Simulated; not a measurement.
Computed results, one entry a study.

```xyz
14
Lattice="13.843 0.000 0.000 0.000 16.288 0.000 0.000 0.000 2.770" Properties=species:S:1:pos:R:3 subject="Ta wire along [111], 14 atoms a period: bands along the axis" method="DFT PBE, plane waves, PAW; relaxation of a wire's period; PAW set soft_1 (and 1 further level or step)" program="unnamed code" settings_of_one_run="cutoff 420 eV, 1×1×28 k-mesh, Fermi-Dirac occupations, smearing width 0.05 eV, PAW set soft 1" cost="2 runs, 3.6 min in all on 4 threads of Arm Neoverse V2, shared host (the runs of this entry)" notes="Values taken over the cell’s volume include its vacuum. Spin-orbit coupling is left out. Spin-orbit coupling is left out, which matters for the bands of heavy atoms." cell_length_pbe="2.770 Å" ballistic_conductance_by_band_crossings_a_lower_bound_pbe="10 G₀"
Ta    3.579   11.444    0.041
Ta    5.745    7.476    0.011
Ta    8.125   11.504    0.002
Ta    3.499    6.199    0.974
Ta    5.792   10.131    0.925
Ta    8.051    6.157    0.922
Ta   10.344   10.089    0.873
Ta    3.416    8.831    1.849
Ta    5.717    4.784    1.845
Ta    5.797   12.702    1.817
Ta    8.098    8.812    1.836
Ta   10.264    4.844    1.806
Ta    8.046    3.586    0.030
Ta   10.426    7.457   -0.002
```

[Logs are printed without paths, hosts, clocks, repeated set-up lines and the standing remarks that a program may print on its own settings, such as how far it seeks lower states.]

[Hosts, paths, dates, database ids (printed as entryN), source tags and the programs' standing remarks are cut or masked in the printed files.]
